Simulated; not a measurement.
# Spin valve Cu(111) / 2 Ni(111) / 4 Cu(111) / 2 Ni(111) / Cu(111) and its spacer series, part 2 of 2

Wanted: ballistic GMR of Cu(111) / 2 Ni(111) / 4 Cu(111) / 2 Ni(111) / Cu(111) and its neighbours in thickness.

unnamed code; plane-wave DFT, PBE, PAW files, collinear spin; ballistic transport by layer matching (Landauer), zero bias; PAW set soft_1.

So far, lead conductance per cell (G₀): step 2 (parallel, 4-layer spacer) 0.789; step 3 (other starting moments, alignment antiparallel) 0.789. Also absolute magnetization (μB): step 2 2.15; step 3 2.16.

## Step 6: Parallel, 5-layer spacer, spacer layers 5

The spacer grows to 5 layers, parallel moments first.

This step: plane-wave DFT, PBE, PAW files, collinear spin; ballistic transport by layer matching (Landauer), zero bias; PAW set soft_1.

System of this step: Cu(111) / 2 Ni(111) / 5 Cu(111) / 2 Ni(111) / Cu(111). The cell holds 18 atoms: 14 Cu and 4 Ni. Its edges and angles: a = 2.556 Å, b = 2.556 Å, c = 36.953 Å, α = 90.0°, β = 90.0°, γ = 120.0°. It derives from Cu and Ni. Regions: lead, 9 atoms (9 Cu); films, 9 atoms (4 Ni and 5 Cu). The structure is stacked along c, and the current runs across the ab planes.

File input.yaml:

```yaml
crystal:
  lattice:
    - [2.5561627297, 0.0, 0.0]
    - [-1.2780813649, 2.2137018601, 0.0]
    - [0.0, 0.0, 36.953300851]
  atoms:
    - { symbol: Cu, position: [0.0, 0.0, 0.0282396712] }
    - { symbol: Cu, position: [0.3333333333, 0.6666666667, 0.0847190135] }
    - { symbol: Cu, position: [0.6666666667, 0.3333333333, 0.1411983558] }
    - { symbol: Cu, position: [0.0, 0.0, 0.1976776982] }
    - { symbol: Ni, position: [0.3333333333, 0.6666666667, 0.2520785202], spin: 1.0 }
    - { symbol: Ni, position: [0.6666666667, 0.3333333333, 0.3044008221], spin: 1.0 }
    - { symbol: Cu, position: [0.0, 0.0, 0.3588016442] }
    - { symbol: Cu, position: [0.3333333333, 0.6666666667, 0.4152809865] }
    - { symbol: Cu, position: [0.6666666667, 0.3333333333, 0.4717603288] }
    - { symbol: Cu, position: [0.0, 0.0, 0.5282396712] }
    - { symbol: Cu, position: [0.3333333333, 0.6666666667, 0.5847190135] }
    - { symbol: Ni, position: [0.6666666667, 0.3333333333, 0.6391198356], spin: 1.0 }
    - { symbol: Ni, position: [0.0, 0.0, 0.6914421374], spin: 1.0 }
    - { symbol: Cu, position: [0.3333333333, 0.6666666667, 0.7458429595] }
    - { symbol: Cu, position: [0.6666666667, 0.3333333333, 0.8023223018] }
    - { symbol: Cu, position: [0.0, 0.0, 0.8588016442] }
    - { symbol: Cu, position: [0.3333333333, 0.6666666667, 0.9152809865] }
    - { symbol: Cu, position: [0.6666666667, 0.3333333333, 0.9717603288] }
magnetization:
  spin_polarized: true
kpoints:
  mp_grid: { grid: [19, 19, 1] }
hamiltonian:
  xc: pbe
  pseudopotentials: { kind: paw, paw: { folder: soft_1 } }
scf:
  occupations: { method: fermi_dirac, width: 0.05 }
output:
  transmission:
    leads: [[0, 1]]
    kmesh: [28, 28]
    e_range: [-0.27, 0.27]
    de: 0.036
  write_potential: true
  write_density: true
  volumetric_format: npy
```

The run is started by

```console
> dft run input.yaml --threads 8 --pin off --max-ram 15360MiB --backend cpu --events-out ev --progress --plain --runs-dir out
```

It took 2.5 min on 8 threads of Intel Xeon at 2.70GHz, shared host; peak memory 3.6 GiB; 17 min of CPU time.

This step gave:

```
free energy                                                                : -116111.3092 eV
energy at zero smearing                                                    : -116111.2565 eV
Fermi energy                                                               : 16.63 eV
magnetization                                                              : 1.776 μB
absolute magnetization                                                     : 2.194 μB
step of the lead's potential                                               : 8.6 meV
estimated errors of the lead's conductance                                 : 0, 3.5, 0.3 % (band edges, k-mesh, distance from neutral)
lead conductance per cell                                                  : 0.7885 G₀
conductance of the junction                                                : 6.78e14 S/m²
junction conductance per cell                                              : 0.4954 G₀
estimated errors of the junction's conductance                             : 0.2, 0, 4.2, 6.9, 0.3 % (energy step, band edges, k-mesh, leads' steps, distance from neutral)
area resistance that the stack adds (contact term taken off, spin by spin) : 0.4919 fΩ m²
```

Per spin. Table of transmission, zone mean by energy, zero at the Fermi level:

```
energy (eV)   T up  T down
     -0.270  0.584   0.547
     -0.234  0.614   0.563
     -0.198  0.581   0.537
     -0.162  0.586   0.531
     -0.126  0.593   0.493
     -0.090  0.604   0.471
     -0.054  0.569   0.416
     -0.018  0.562   0.427
      0.018  0.566   0.404
      0.054  0.581   0.429
      0.090  0.600   0.484
      0.126  0.622   0.484
      0.162  0.653   0.442
      0.198  0.684   0.472
      0.234  0.652   0.511
      0.270  0.623   0.549
```

The conductance of the junction is 6.8e14 S/m², 18 % over the 5.8e14 S/m² of the last finished run.

## Step 7: Antiparallel, 5-layer spacer, spacer layers 5, alignment antiparallel

input.yaml: that of step 6 with these lines changed.

```diff
@@ -17,4 +17,4 @@
     - { symbol: Cu, position: [0.3333333333, 0.6666666667, 0.5847190135] }
-    - { symbol: Ni, position: [0.6666666667, 0.3333333333, 0.6391198356], spin: 1.0 }
-    - { symbol: Ni, position: [0.0, 0.0, 0.6914421374], spin: 1.0 }
+    - { symbol: Ni, position: [0.6666666667, 0.3333333333, 0.6391198356], spin: -1.0 }
+    - { symbol: Ni, position: [0.0, 0.0, 0.6914421374], spin: -1.0 }
     - { symbol: Cu, position: [0.3333333333, 0.6666666667, 0.7458429595] }
```

The job ended after 3.2 min (8 threads; peak memory 3.7 GiB; 22 min of CPU time).

Numbers from this step:

* free energy: -116111.3072 eV
* energy at zero smearing: -116111.2538 eV
* absolute magnetization: 2.185 μB
* step of the lead's potential: 8.5 meV
* conductance of the junction: 5.85e14 S/m²
* junction conductance per cell: 0.4271 G₀
* estimated errors of the junction's conductance: 1.4, 0, 4.6, 9.3, 1.7 % (energy step, band edges, k-mesh, leads' steps, distance from neutral)
* area resistance that the stack adds (contact term taken off, spin by spin): 0.7836 fΩ m²

Per spin. Table of transmission, zone mean, T up = T down by energy, zero at the Fermi level:

```
energy (eV)  transmission, zone mean, T up = T down
     -0.270                                   0.479
     -0.234                                   0.508
     -0.198                                   0.511
     -0.162                                   0.506
     -0.126                                   0.469
     -0.090                                   0.437
     -0.054                                   0.412
     -0.018                                   0.389
      0.018                                   0.439
      0.054                                   0.478
      0.090                                   0.461
      0.126                                   0.467
      0.162                                   0.475
      0.198                                   0.498
      0.234                                   0.526
      0.270                                   0.559
```

The conductance of the junction is 5.8e14 S/m², 14 % under the 6.8e14 S/m² of the last finished run.

## Step 8: Magnetoresistance, 5-layer spacer

This step: plane-wave DFT, PBE, PAW files, collinear spin; ballistic transport by layer matching (Landauer), zero bias; (parallel - antiparallel) / antiparallel conductance; PAW set soft_1.

Numbers from this step:

- parallel: 6.78e14
- antiparallel: 5.85e14
- magnetoresistance: 15.99 %

Parallel films pass 0.678 and antiparallel ones 0.585×10¹⁵ S/m², a magnetoresistance of 16 %: one spin passes both films easily only when they are parallel.

## Step 9: Coupling energy, 5-layer spacer

This step: plane-wave DFT, PBE, PAW files, collinear spin; ballistic transport by layer matching (Landauer), zero bias; (E parallel - E antiparallel) / 2A, printed in mJ/m^2; PAW set soft_1.

Numbers from this step:

| Item | Value |
| --- | --- |
| E parallel less E antiparallel | -0.002699 eV |
| coupling of the two films | -3.821 mJ/m² |

The parallel state lies lower, by 2.7 meV per cell.

## Step 10: Parallel, 6-layer spacer, spacer layers 6

The spacer grows to 6 layers, parallel moments first.

This step: plane-wave DFT, PBE, PAW files, collinear spin; ballistic transport by layer matching (Landauer), zero bias; PAW set soft_1.

System of this step: Cu(111) / 2 Ni(111) / 6 Cu(111) / 2 Ni(111) / Cu(111). The cell holds 18 atoms: 14 Cu and 4 Ni. Its edges and angles: a = 2.556 Å, b = 2.556 Å, c = 36.953 Å, α = 90.0°, β = 90.0°, γ = 120.0°. It derives from Cu and Ni. Regions: lead, 8 atoms (8 Cu); films, 10 atoms (4 Ni and 6 Cu). The structure is stacked along c, and the current runs across the ab planes.

input.yaml: that of step 7 with these lines changed.

```diff
@@ -17,5 +17,5 @@
     - { symbol: Cu, position: [0.3333333333, 0.6666666667, 0.5847190135] }
-    - { symbol: Ni, position: [0.6666666667, 0.3333333333, 0.6391198356], spin: -1.0 }
-    - { symbol: Ni, position: [0.0, 0.0, 0.6914421374], spin: -1.0 }
-    - { symbol: Cu, position: [0.3333333333, 0.6666666667, 0.7458429595] }
+    - { symbol: Cu, position: [0.6666666667, 0.3333333333, 0.6411983558] }
+    - { symbol: Ni, position: [0.0, 0.0, 0.6955991779], spin: 1.0 }
+    - { symbol: Ni, position: [0.3333333333, 0.6666666667, 0.7479214798], spin: 1.0 }
     - { symbol: Cu, position: [0.6666666667, 0.3333333333, 0.8023223018] }
```

Run time: 2.1 min. Hardware: 8 threads; peak memory 3.6 GiB; 14 min of CPU time.

Numbers from this step:

| Property | Result |
| --- | --- |
| free energy | -116111.3075 eV |
| energy at zero smearing | -116111.2536 eV |
| magnetization | 1.738 μB |
| absolute magnetization | 2.163 μB |
| step of the lead's potential | 6.2 meV |
| lead conductance per cell | 0.7881 G₀ |
| conductance of the junction | 7.05e14 S/m² |
| junction conductance per cell | 0.5152 G₀ |
| estimated errors of the junction's conductance | 0.1, 0, 4.6, 5.3, 0 % (energy step, band edges, k-mesh, leads' steps, distance from neutral) |
| area resistance that the stack adds (contact term taken off, spin by spin) | 0.3754 fΩ m² |

Per spin. Transmission, zone mean against energy, zero at the Fermi level:

```
energy (eV)   T up  T down
     -0.270  0.544   0.565
     -0.234  0.559   0.526
     -0.198  0.558   0.552
     -0.162  0.567   0.550
     -0.126  0.572   0.506
     -0.090  0.575   0.491
     -0.054  0.586   0.446
     -0.018  0.610   0.398
      0.018  0.664   0.377
      0.054  0.640   0.404
      0.090  0.607   0.454
      0.126  0.606   0.443
      0.162  0.599   0.439
      0.198  0.601   0.506
      0.234  0.605   0.514
      0.270  0.608   0.549
```

The conductance of the junction is 7.1e14 S/m², 21 % over the 5.8e14 S/m² of the last finished run.

## Step 11: Antiparallel, 6-layer spacer, spacer layers 6, alignment antiparallel

input.yaml: that of step 10 with these lines changed.

```diff
@@ -18,4 +18,4 @@
     - { symbol: Cu, position: [0.6666666667, 0.3333333333, 0.6411983558] }
-    - { symbol: Ni, position: [0.0, 0.0, 0.6955991779], spin: 1.0 }
-    - { symbol: Ni, position: [0.3333333333, 0.6666666667, 0.7479214798], spin: 1.0 }
+    - { symbol: Ni, position: [0.0, 0.0, 0.6955991779], spin: -1.0 }
+    - { symbol: Ni, position: [0.3333333333, 0.6666666667, 0.7479214798], spin: -1.0 }
     - { symbol: Cu, position: [0.6666666667, 0.3333333333, 0.8023223018] }
```

Run time: 3.4 min. Hardware: 8 threads; peak memory 3.8 GiB; 24 min of CPU time.

This step gave:

| Quantity | Value |
| --- | --- |
| free energy | -116111.3086 eV |
| energy at zero smearing | -116111.2555 eV |
| absolute magnetization | 2.182 μB |
| step of the lead's potential | 5 meV |
| lead conductance per cell | 0.7885 G₀ |
| conductance of the junction | 5.49e14 S/m² |
| junction conductance per cell | 0.4011 G₀ |
| estimated errors of the junction's conductance | 1.8, 0, 3, 5, 1.6 % (energy step, band edges, k-mesh, leads' steps, distance from neutral) |
| area resistance that the stack adds (contact term taken off, spin by spin) | 0.8947 fΩ m² |

Per spin. Transmission, zone mean, T up = T down against energy, zero at the Fermi level:

```
energy (eV)  transmission, zone mean, T up = T down
     -0.270                                   0.493
     -0.234                                   0.516
     -0.198                                   0.501
     -0.162                                   0.483
     -0.126                                   0.455
     -0.090                                   0.430
     -0.054                                   0.396
     -0.018                                   0.357
      0.018                                   0.400
      0.054                                   0.460
      0.090                                   0.475
      0.126                                   0.513
      0.162                                   0.497
      0.198                                   0.513
      0.234                                   0.532
      0.270                                   0.553
```

The conductance of the junction is 5.5e14 S/m², 22 % under the 7.1e14 S/m² of the last finished run.

## Step 12: All levels side by side

Times are for 8 threads of Intel Xeon at 2.70GHz, shared host. Results by setting:

```
no.  spacer layers     alignment  conductance of the junction (S/m²)  magnetization (μB)     time  memory (GiB)
  1              4      parallel                             6.83e14               1.713  2.5 min           3.6
  2              4  antiparallel                             5.76e14            -4.58e-6  3.7 min           3.8
  3              5      parallel                             6.78e14               1.776  2.5 min           3.6
  4              5  antiparallel                             5.85e14             5.71e-6  3.2 min           3.7
  5              6      parallel                             7.05e14               1.738  2.1 min           3.6
  6              6  antiparallel                             5.49e14             1.85e-5  3.4 min           3.8
```

## Step 13: Magnetoresistance, 6-layer spacer

This step: plane-wave DFT, PBE, PAW files, collinear spin; ballistic transport by layer matching (Landauer), zero bias; (parallel - antiparallel) / antiparallel conductance; PAW set soft_1.

Numbers from this step:

- parallel: 7.05e14
- antiparallel: 5.49e14
- magnetoresistance: 28.47 %

Parallel films pass 0.705 and antiparallel ones 0.549×10¹⁵ S/m², a magnetoresistance of 28 %: one spin passes both films easily only when they are parallel.

## Step 14: Coupling energy, 6-layer spacer

This step: plane-wave DFT, PBE, PAW files, collinear spin; ballistic transport by layer matching (Landauer), zero bias; (E parallel - E antiparallel) / 2A, printed in mJ/m^2; PAW set soft_1.

This step gave:

```yaml
e_parallel_less_e_antiparallel: 0.001892 eV
coupling_of_the_two_films: 2.678 mJ/m²
```

The antiparallel state lies lower, by 1.9 meV per cell.

## Step 15: Magnetoresistance against the spacer

This step: plane-wave DFT, PBE, PAW files, collinear spin; ballistic transport by layer matching (Landauer), zero bias; against the spacer's thickness; PAW set soft_1.

The magnetoresistance by spacer:

```
spacer (layers)  magnetoresistance (%)
          4.000                   18.5
          5.000                   16.0
          6.000                   28.5
```

## Step 16: Coupling against the spacer

Table of coupling of the two films by spacer:

```
spacer (layers)  coupling of the two films (mJ/m²)
          4.000                               3.13
          5.000                              -3.82
          6.000                               2.68
```

## Step 17: Results

* magnetoresistance, 4 spacer layers: 18.5 %
* magnetoresistance, 5 spacer layers: 16.0 %
* magnetoresistance, 6 spacer layers: 28.5 %
* E parallel less E antiparallel, 4 spacer layers: 2.21 meV
* E parallel less E antiparallel, 5 spacer layers: -2.70 meV
* E parallel less E antiparallel, 6 spacer layers: 1.89 meV

What this shows: The ballistic magnetoresistance lies between 16 and 28 % over these spacers. The energy difference changes sign 2 times along the series. Oscillations are known from such multilayers, but so few spacers, one k-point along the stack and the coupling across the lead don't show one. The cell repeats, so the films also couple across the lead, and with one k-point along the stack and this mesh differences under about 1 meV aren't converged. Interfaces are ideal and not relaxed. One magnetic start was tried for each arrangement, and the two spins conduct in parallel without mixing. Ni(111) is stretched by 2.6 % in plane to fit Cu(111), at its own atomic volume.

[Logs are printed without paths, hosts, clocks, repeated set-up lines and the standing remarks that a program may print on its own settings, such as how far it seeks lower states.]

[Hosts, paths, dates, database ids (printed as entryN), source tags and the programs' standing remarks are cut or masked in the printed files.]
